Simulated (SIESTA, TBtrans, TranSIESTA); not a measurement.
# Transport through Pt(111) with the stacking steps -, first of a series, part 2 of 4

How does the conductance change along a series of junctions, the first being Pt(111) with the stacking steps -? The current runs along the third cell vector; the first and last atoms are layers of the leads.

SIESTA 5.4.2, TranSIESTA 5.4.2 and TBtrans 5.4.2; PBE, numerical atomic orbitals (DZP), PseudoDojo norm-conserving files converted to PSML; Green functions with half-infinite leads (the session's first sound run).

So far. Step 2 (The electrode): SIESTA lists orbital radii in bohr. The longest on the lead's atoms, 6.39 bohr, is 3.38 Å, so two such orbitals overlap up to 6.77 Å; the nearest atoms of layers two apart are 9.31 Å apart. The projectors of the pseudopotentials let the Hamiltonian reach a little farther than the overlap. Step 3 (The junction at zero bias, 14 atoms, case reversed …): The open region is not held to a fixed charge; it ends 9.5e-4 electron over neutrality, which is small.

### 4. T(E) at 0 V, 14 atoms, case reversed stacking steps 1

This step: PBE, numerical atomic orbitals (DZP), PseudoDojo norm-conserving files converted to PSML; open system by non-equilibrium Green functions (TBtrans 5.4.2).

T(E) comes from the Green function of the saved Hamiltonian with both leads attached, energy by energy.

The input, TBT.fdf:

```
TS.Voltage 0 eV
%block TBT.k
  18 0 0 0.0
  0 18 0 0.0
  0 0 1 0.0
%endblock TBT.k
%block TBT.Contour.line
  from -1.02 eV to 1.02 eV
  delta 0.04 eV
  method mid-rule
%endblock TBT.Contour.line
TBT.T.Bulk true
TBT.DOS.Gf true
TBT.T.Eig 0
TBT.Elecs.Eta 0.0001 eV
%include DEV.fdf
```

Command:

```sh
OMP_NUM_THREADS=1 mpirun -n 4 tbtrans TBT.fdf > s0.tbt0.out
```

The log of the run:

```text
[set-up: chosen lines alone; mixer, timer, moment and ruler lines and repeats of a warning are left out throughout]
                           *  WELCOME TO TBtrans  *
reinit: Reading from file TBT.fdf
reinit: System Label: DEV
tbt: Number of transport k-points = 164
tbt: Electronic temperature (reference)             =  300.0000 K
tbt: No applied bias
tbt:           >> Electrodes <<
tbt: >> Left
tbt:   Chemical shift                               =    0.000000 eV
tbt:   Electronic temperature                       =  300.000000 K
tbt:   Electrode self-energy imaginary Eta          =  0.1000E-03 eV
tbt: >> Right
tbt:   Chemical shift                               =    0.000000 eV
tbt:   Electronic temperature                       =  300.000000 K
tbt:   Electrode self-energy imaginary Eta          =  0.1000E-03 eV
ts:              >> TBtrans contour <<
 Left principal cell is perfect!
 Right principal cell is perfect!
Region (8): [A]-device
  [ 4 -- 11 ]
  [ 1 -- 3 ]
  [ 4 -- 5 ]
  [ 12 -- 14 ]
  [ 10 -- 11 ]
Region (5): [TRI] device region
tbt: [memory] sum of electrode and sparse: 4.878 MB
tbt: Estimated file size of DEV.TBT.nc: 8.592 MB
[...]
Currents (ensure entire Fermi function window):
Left -> Right, V [V] / I [A]:  0.00000     V /  0.00000     A
Left -> Right, V [V] / P [W]:  0.00000     V /  0.00000     W
```

Wall time 59 s (4 MPI ranks of Arm Neoverse V1, shared host); peak memory 0.18 GiB.

Numbers from this step:

```
transmission at the Fermi level : 1.159
open channels of the lead       : 1.717
conductance                     : 1.178 G₀
conductance per area            : 1.34e15 S/m²
```

One spin. Table of transmission by energy, zero at the Fermi level:

energy (eV), transmission and a bar from the least value:
```
   -1.000       1.27 ###################
   -0.920       1.27 ###################
   -0.880       1.26 ###################
   -0.800       1.22 ##################
   -0.720       1.17 ################
   -0.640       1.26 ###################
   -0.600       1.33 #####################
   -0.520       1.42 #######################
   -0.440       1.51 #########################
   -0.360       1.42 #######################
   -0.320       1.46 ########################
   -0.240       1.69 ##############################
   -0.160       1.55 ###########################
   -0.120       1.30 ####################
   -0.040       1.19 #################
    0.000       1.16 ################
    0.040       1.18 #################
    0.120       0.93 ##########
    0.160       0.90 #########
    0.240       0.67 ###
    0.320       0.62 ##
    0.360       0.58 #
    0.440       0.55 
    0.520       0.55 
    0.600       0.55 
    0.640       0.55 
    0.720       0.54 
    0.800       0.55 
    0.880       0.60 ##
    0.920       0.64 ###
    0.960       0.67 ###
    1.000       0.63 ##
```

At the mean Fermi level; k in fractions of b1, b2. Transmission by k, the first 40 of 164 rows:

| k1 | k2 | weight | t |
| --- | --- | --- | --- |
| -0.4444 | -3.24e-18 | 0.006173 | 2.5 |
| -0.3889 | -3.38e-17 | 0.006173 | 2.329 |
| -0.3333 | -8.64e-18 | 0.006173 | 1.899 |
| -0.2778 | -6.44e-18 | 0.006173 | 1.888 |
| -0.2222 | -1.62e-18 | 0.006173 | 1.791 |
| -0.1667 | -4.32e-18 | 0.006173 | 1.554 |
| -0.1111 | -8.09e-19 | 0.006173 | 1.233 |
| -0.05556 | -4.04e-19 | 0.006173 | 1.018 |
| 0 | 0 | 0.003086 | 0.06793 |
| 0.5 | 8.06e-18 | 0.003086 | 0.8207 |
| -0.4444 | 0.05556 | 0.006173 | 0.9851 |
| -0.3889 | 0.05556 | 0.006173 | 0.5938 |
| -0.3333 | 0.05556 | 0.006173 | 2.546 |
| -0.2778 | 0.05556 | 0.006173 | 1.66 |
| -0.2222 | 0.05556 | 0.006173 | 1.478 |
| -0.1667 | 0.05556 | 0.006173 | 0.6321 |
| -0.1111 | 0.05556 | 0.006173 | 0.8955 |
| -0.05556 | 0.05556 | 0.006173 | 0.9184 |
| 0 | 0.05556 | 0.006173 | 1.018 |
| 0.05556 | 0.05556 | 0.006173 | 1.018 |
| 0.1111 | 0.05556 | 0.006173 | 0.9184 |
| 0.1667 | 0.05556 | 0.006173 | 0.8955 |
| 0.2222 | 0.05556 | 0.006173 | 0.6316 |
| 0.2778 | 0.05556 | 0.006173 | 1.478 |
| 0.3333 | 0.05556 | 0.006173 | 1.66 |
| 0.3889 | 0.05556 | 0.006173 | 2.546 |
| 0.4444 | 0.05556 | 0.006173 | 0.59 |
| 0.5 | 0.05556 | 0.006173 | 0.9857 |
| -0.4444 | 0.1111 | 0.006173 | 0.1319 |
| -0.3889 | 0.1111 | 0.006173 | 1.33 |
| -0.3333 | 0.1111 | 0.006173 | 0.9884 |
| -0.2778 | 0.1111 | 0.006173 | 1.426 |
| -0.2222 | 0.1111 | 0.006173 | 0.5038 |
| -0.1667 | 0.1111 | 0.006173 | 0.7727 |
| -0.1111 | 0.1111 | 0.006173 | 0.8541 |
| -0.05556 | 0.1111 | 0.006173 | 0.8955 |
| 0 | 0.1111 | 0.006173 | 1.233 |
| 0.05556 | 0.1111 | 0.006173 | 0.9184 |
| 0.1111 | 0.1111 | 0.006173 | 1.233 |
| 0.1667 | 0.1111 | 0.006173 | 0.8955 |

Mulliken DOS an atom, one spin over height of the atomic layer and energy from the Fermi level.

Ten even steps from '0' (0.09 states/eV) to '9' (1.19 states/eV), each cell a mean:
```
21111222
01111000
00000000
00000000
00000000
00000000
00000001
32112333
55445544
67887666
98998889
99889999
99999899
87777778
66666655
66776566
66666667
45665455
33443333
34444333
55555555
65555666
```
Columns: height of the atomic layer (Å) from 8.02 to 24.1; rows upwards: energy from the Fermi level (eV) from -1 to 1.

One spin. Table of open channels of the lead by energy, zero at the Fermi level:

energy (eV), open channels of the lead and a bar from the least value:
```
   -1.000       1.68 ######################
   -0.960       1.80 ########################
   -0.880       1.68 ######################
   -0.840       1.59 ####################
   -0.800       1.57 ####################
   -0.720       1.52 ###################
   -0.680       1.55 ####################
   -0.640       1.59 ####################
   -0.560       1.68 ######################
   -0.520       1.76 ########################
   -0.440       1.89 ##########################
   -0.400       1.85 ##########################
   -0.360       1.76 ########################
   -0.280       1.98 ############################
   -0.240       2.07 ##############################
   -0.200       2.04 #############################
   -0.120       1.94 ###########################
   -0.080       1.95 ############################
   -0.040       1.84 #########################
    0.000       1.72 #######################
    0.040       1.75 #######################
    0.080       1.62 #####################
    0.120       1.36 ################
    0.200       1.14 ###########
    0.240       1.05 #########
    0.280       1.01 #########
    0.360       0.77 ####
    0.400       0.75 ###
    0.440       0.58 
    0.520       0.58 
    0.560       0.62 #
    0.640       0.62 #
    0.680       0.62 #
    0.720       0.66 #
    0.800       0.69 ##
    0.840       0.69 ##
    0.880       0.69 ##
    0.960       0.77 ####
    1.000       0.73 ###
```

One spin; device region. Table of density of states, device by energy, zero at the Fermi level; read off at these points:

energy (eV), density of states, device (states/eV) and a bar:
```
   -1.000       5.78 ##################
   -0.960       6.36 ####################
   -0.880       5.61 #################
   -0.840       4.64 ##############
   -0.800       4.45 #############
   -0.720       3.76 ###########
   -0.680       3.85 ###########
   -0.640       5.63 #################
   -0.560       6.25 ###################
   -0.520       5.86 ##################
   -0.480       7.27 #######################
   -0.440       6.88 #####################
   -0.400       5.92 ##################
   -0.360       6.01 ##################
   -0.280       7.18 ######################
   -0.240       7.97 #########################
   -0.200       7.60 ########################
   -0.120       9.34 ##############################
   -0.080       9.21 ##############################
   -0.040       8.79 ############################
    0.000       8.23 ##########################
    0.040       9.01 #############################
    0.080       8.61 ###########################
    0.120       7.30 #######################
    0.200       5.89 ##################
    0.240       4.79 ##############
    0.280       4.08 ############
    0.360       2.15 #####
    0.400       1.83 ####
    0.440       0.78 
    0.520       0.74 
    0.560       0.82 
    0.640       0.91 #
    0.680       0.93 #
    0.720       0.97 #
    0.800       1.28 ##
    0.840       1.46 ###
    0.880       1.56 ###
    0.960       2.94 ########
    1.000       1.71 ###
```

The conductance is 1.18 G0. By hand: With G0 = 2e²/h = 77.48 µS, G = 1.18 × 77.48 µS = 91.2 µS, a resistance of 11.0 kΩ a cell. Per area that is a resistance of 7.5e-4 Ω µm², or 0.247 fΩ m² once the contact resistance of the lead's 1.758 channels (thermal mean) is taken off.

### 5. Self-consistent junction, 0 V, 16 atoms, case reversed stacking steps 2

This step: PBE, numerical atomic orbitals (DZP), PseudoDojo norm-conserving files converted to PSML; open system by non-equilibrium Green functions (TranSIESTA 5.4.2).

System of this step: Pt(111) with the stacking steps - -. The cell holds 16 atoms: 16 Pt. Cell: a = 2.807 Å, b = 2.807 Å, c = 36.673 Å, α = 90.0°, β = 90.0°, γ = 60.0°. Regions: left electrode layer, 3 atoms (3 Pt); scattering region, 10 atoms (10 Pt); right electrode layer, 3 atoms (3 Pt). The structure's axis is c.

Changed here: reversed stacking steps 2.

The input, DEV.fdf:

```
SystemLabel DEV
NumberOfAtoms 16
NumberOfSpecies 1
%block ChemicalSpeciesLabel
  1 78 Pt
%endblock ChemicalSpeciesLabel
LatticeConstant 1.0 Ang
%block LatticeVectors
  2.807214 0.000000 0.000000
  1.403607 2.431119 0.000000
  0.000000 0.000000 36.673289
%endblock LatticeVectors
AtomicCoordinatesFormat Ang
%block AtomicCoordinatesAndAtomicSpecies
  0.000000 0.000000 1.146040 1
  1.403607 0.810373 3.438121 1
  2.807214 1.620746 5.730201 1
  0.000000 0.000000 8.022282 1
  1.403607 0.810373 10.314363 1
  2.807214 1.620746 12.606443 1
  1.403607 0.810373 14.898524 1
  0.000000 0.000000 17.190604 1
  1.403607 0.810373 19.482685 1
  2.807214 1.620746 21.774765 1
  0.000000 0.000000 24.066846 1
  1.403607 0.810373 26.358927 1
  2.807214 1.620746 28.651007 1
  0.000000 0.000000 30.943088 1
  1.403607 0.810373 33.235168 1
  2.807214 1.620746 35.527249 1
%endblock AtomicCoordinatesAndAtomicSpecies
XC.Functional GGA
XC.Authors PBE
PAO.BasisSize DZP
PAO.EnergyShift 0.01 Ry
PAO.SplitNorm 0.15
Mesh.Cutoff 300 Ry
ElectronicTemperature 300 K
Spin non-polarized
MaxSCFIterations 200
SCF.MustConverge true
SCF.DM.Tolerance 0.002
SCF.H.Tolerance 0.03 eV
TS.SCF.DM.Tolerance 0.0001
TS.SCF.H.Tolerance 2.205e-04 Ry
SCF.Mixer.Method Pulay
SCF.Mixer.Weight 0.05
SCF.Mixer.History 10
WriteMullikenPop 1
%block kgrid.MonkhorstPack
  10 0 0 0.0
  0 10 0 0.0
  0 0 2 0.0
%endblock kgrid.MonkhorstPack
%block TS.Elecs
  Left
  Right
%endblock TS.Elecs
%block TS.Elec.Left
  HS ELEC.TSHS
  DM-init bulk
  chemical-potential Left
  semi-inf-direction -A3
  electrode-position 1
  bulk true
  Eta 0.0001 eV
  Out-of-core true
  tbt.Out-of-core false
%endblock TS.Elec.Left
%block TS.Elec.Right
  HS ELEC.TSHS
  DM-init bulk
  chemical-potential Right
  semi-inf-direction +A3
  electrode-position end -1
  bulk true
  Eta 0.0001 eV
  Out-of-core true
  tbt.Out-of-core false
%endblock TS.Elec.Right
%block TS.ChemPots
  Left
  Right
%endblock TS.ChemPots
%block TS.ChemPot.Left
  mu V/2
  contour.eq
    begin
      C-Left
      T-Left
    end
%endblock TS.ChemPot.Left
%block TS.Contour.C-Left
  part circle
  from -120.0 eV + V/2 to -10 kT + V/2
  points 40
  method g-legendre
%endblock TS.Contour.C-Left
%block TS.Contour.T-Left
  part tail
  from prev to inf
  points 10
  method g-fermi
%endblock TS.Contour.T-Left
%block TS.ChemPot.Right
  mu -V/2
  contour.eq
    begin
      C-Right
      T-Right
    end
%endblock TS.ChemPot.Right
%block TS.Contour.C-Right
  part circle
  from -120.0 eV - V/2 to -10 kT - V/2
  points 40
  method g-legendre
%endblock TS.Contour.C-Right
%block TS.Contour.T-Right
  part tail
  from prev to inf
  points 10
  method g-fermi
%endblock TS.Contour.T-Right
TS.Elecs.Neglect.Principal true
TS.Contours.Eq.Pole 2.5 eV
%block TS.Contours.nEq
  neq
%endblock TS.Contours.nEq
%block TS.Contour.nEq.neq
  part line
  from -|V|/2 - 5 kT to |V|/2 + 5 kT
  delta 0.02 eV
  method mid-rule
%endblock TS.Contour.nEq.neq
Diag.ParallelOverK true
SaveElectrostaticPotential true
DM.UseSaveDM true
SolutionMethod transiesta
TS.Voltage 0 eV
TS.SCF.dQ.Converge false
TS.Contours.nEq.Eta 0.005 eV
```

Command:

```sh
OMP_NUM_THREADS=1 mpirun -n 4 siesta DEV.fdf > s1.scf0.out
```

The log of the run:

```text
[...]
initatomlists: Number of atoms, orbitals, and projectors:     16   304   512
siesta: k-grid: Number of k-points = 116
ts: Voltage                                         =    0.0000 Volts
Attempting to read DM, EDM from TSDE file... Failed...
Attempting to read DM from file... Failed...
InitMesh: MESH = 30 x 30 x 384 = 345600
[...]
iscf     Eharris(eV)        E_KS(eV)     FreeEng(eV)     dDmax    Ef(eV) dHmax(eV)
[...]
ts-scf:   18   -64201.405382   -64201.374470   -64201.374470  0.000713 -3.292172  0.011464
[...]
ts-scf:   20   -64201.392104   -64201.391450   -64201.391450  0.000074 -3.292172  0.005069
ts-q:   179.522    53.522     0.478    53.522     0.478  0.110E-02
ts-scf:   21   -64201.396181   -64201.393820   -64201.393820  0.000089 -3.292172  0.002626
[...]
SCF Convergence by DM+H criterion
max |DM_out - DM_in|         :     0.0000886385
max |H_out - H_in|      (eV) :     0.0026262076
     Q(TS) - Q(dev)          :     0.0010959965
SCF cycle converged after 21 iterations
Total charge                  [Q]  :    288.00110
Excess charge                [dQ]  :  1.09600E-03
siesta:         Total =  -56839.572374
siesta:         Fermi =      -3.292172
Job completed
```

Elapsed: 3.1 min, on 4 MPI ranks; peak memory 0.91 GiB.

The open region is not held to a fixed charge; it ends 0.0011 electron over neutrality, which is small.

### 6. T(E) at 0 V, 16 atoms, case reversed stacking steps 2

This step: PBE, numerical atomic orbitals (DZP), PseudoDojo norm-conserving files converted to PSML; open system by non-equilibrium Green functions (TBtrans 5.4.2).

TBT.fdf is that of step 4.

Command:

```sh
OMP_NUM_THREADS=1 mpirun -n 4 tbtrans TBT.fdf > s1.tbt0.out
```

The log of the run:

```text
[set-up: chosen lines alone; mixer, timer, moment and ruler lines and repeats of a warning are left out throughout]
                           *  WELCOME TO TBtrans  *
reinit: Reading from file TBT.fdf
reinit: System Label: DEV
tbt: Number of transport k-points = 164
tbt: Electronic temperature (reference)             =  300.0000 K
tbt: No applied bias
tbt:           >> Electrodes <<
tbt: >> Left
tbt:   Chemical shift                               =    0.000000 eV
tbt:   Electronic temperature                       =  300.000000 K
[...]
tbt:   Electronic temperature                       =  300.000000 K
tbt:   Electrode self-energy imaginary Eta          =  0.1000E-03 eV
ts:              >> TBtrans contour <<
 Left principal cell is perfect!
 Right principal cell is perfect!
Region (10): [A]-device
  [ 4 -- 13 ]
  [ 1 -- 3 ]
  [ 4 -- 5 ]
  [ 14 -- 16 ]
  [ 12 -- 13 ]
Region (6): [TRI] device region
tbt: [memory] sum of electrode and sparse: 5.430 MB
tbt: Estimated file size of DEV.TBT.nc: 9.805 MB
[...]
Currents (ensure entire Fermi function window):
Left -> Right, V [V] / I [A]:  0.00000     V /  0.00000     A
Left -> Right, V [V] / P [W]:  0.00000     V /  0.00000     W
```

Run time: 60 s. Hardware: 4 MPI ranks; peak memory 0.18 GiB.

One spin. Table of transmission by energy, zero at the Fermi level:

| energy (eV) | transmission |
| --- | --- |
| -1.000 | 1.29 |
| -0.920 | 1.25 |
| -0.800 | 1.23 |
| -0.720 | 1.29 |
| -0.600 | 1.36 |
| -0.520 | 1.48 |
| -0.440 | 1.58 |
| -0.320 | 1.56 |
| -0.280 | 1.71 |
| -0.240 | 1.70 |
| -0.160 | 1.57 |
| -0.040 | 1.25 |
| 0.000 | 1.15 |
| 0.040 | 1.19 |
| 0.160 | 0.851 |
| 0.240 | 0.784 |
| 0.320 | 0.674 |
| 0.440 | 0.545 |
| 0.520 | 0.551 |
| 0.600 | 0.558 |
| 0.720 | 0.580 |
| 0.800 | 0.596 |
| 0.920 | 0.620 |
| 1.000 | 0.640 |

The conductance is 1.20 G0, 2.0 % over that of the case reversed stacking steps 1. Per area that is a resistance of 7.3e-4 Ω µm², or 0.232 fΩ m² once the contact resistance of the lead's 1.758 channels (thermal mean) is taken off.

### 7. The junction at zero bias, 15 atoms, case reversed stacking steps 3

This step: PBE, numerical atomic orbitals (DZP), PseudoDojo norm-conserving files converted to PSML; open system by non-equilibrium Green functions (TranSIESTA 5.4.2).

System of this step: Pt(111) with the stacking steps - - -. The cell holds 15 atoms: 15 Pt. Its edges and angles: a = 2.807 Å, b = 2.807 Å, c = 34.381 Å, α = 90.0°, β = 90.0°, γ = 60.0°. Regions: left electrode layer, 3 atoms (3 Pt); scattering region, 9 atoms (9 Pt); right electrode layer, 3 atoms (3 Pt). The structure's axis is c.

Changed here: reversed stacking steps 3.

Changes to DEV.fdf since step 5:

```diff
@@ -1,3 +1,3 @@
 SystemLabel DEV
-NumberOfAtoms 16
+NumberOfAtoms 15
 NumberOfSpecies 1
@@ -10,3 +10,3 @@
   1.403607 2.431119 0.000000
-  0.000000 0.000000 36.673289
+  0.000000 0.000000 34.381209
 %endblock LatticeVectors
@@ -22,10 +22,9 @@
   0.000000 0.000000 17.190604 1
-  1.403607 0.810373 19.482685 1
-  2.807214 1.620746 21.774765 1
-  0.000000 0.000000 24.066846 1
-  1.403607 0.810373 26.358927 1
-  2.807214 1.620746 28.651007 1
-  0.000000 0.000000 30.943088 1
-  1.403607 0.810373 33.235168 1
-  2.807214 1.620746 35.527249 1
+  2.807214 1.620746 19.482685 1
+  0.000000 0.000000 21.774765 1
+  1.403607 0.810373 24.066846 1
+  2.807214 1.620746 26.358927 1
+  0.000000 0.000000 28.651007 1
+  1.403607 0.810373 30.943088 1
+  2.807214 1.620746 33.235168 1
 %endblock AtomicCoordinatesAndAtomicSpecies
```

Command:

```sh
OMP_NUM_THREADS=1 mpirun -n 4 siesta DEV.fdf > s2.scf0.out
```

The log of the run:

```text
[...]
initatomlists: Number of atoms, orbitals, and projectors:     15   285   480
siesta: k-grid: Number of k-points = 116
ts: Voltage                                         =    0.0000 Volts
Attempting to read DM, EDM from TSDE file... Failed...
Attempting to read DM from file... Failed...
InitMesh: MESH = 30 x 30 x 360 = 324000
[...]
iscf     Eharris(eV)        E_KS(eV)     FreeEng(eV)     dDmax    Ef(eV) dHmax(eV)
[...]
ts-scf:   13   -60648.893626   -60648.895842   -60648.895842  0.000120 -3.304976  0.006608
[...]
ts-scf:   15   -60648.894239   -60648.897990   -60648.897990  0.000131 -3.304976  0.003277
ts-q:   161.522    53.522     0.478    53.522     0.477 -0.818E-04
ts-scf:   16   -60648.892191   -60648.895111   -60648.895111  0.000028 -3.304976  0.001643
[...]
SCF Convergence by DM+H criterion
max |DM_out - DM_in|         :     0.0000276550
max |H_out - H_in|      (eV) :     0.0016430222
     Q(TS) - Q(dev)          :    -0.0000818282
SCF cycle converged after 16 iterations
Total charge                  [Q]  :    269.99992
Excess charge                [dQ]  : -8.18282E-05
siesta:         Total =  -53287.073665
siesta:         Fermi =      -3.304976
Job completed
```

Run time: 2.3 min. Hardware: 4 MPI ranks; peak memory 0.89 GiB.

The open region is not held to a fixed charge; it ends 8.2e-5 electron under neutrality, which is small.

(Part 2 of 4 ends here.)

[Logs are printed without paths, hosts, clocks, repeated set-up lines and the standing remarks that a program may print on its own settings, such as how far it seeks lower states.]

[Hosts, paths, dates, database ids (printed as entryN), source tags and the programs' standing remarks are cut or masked in the printed files.]

[The hand estimate by Mott's formula is printed only where it lies within 25 % of the full integral.]
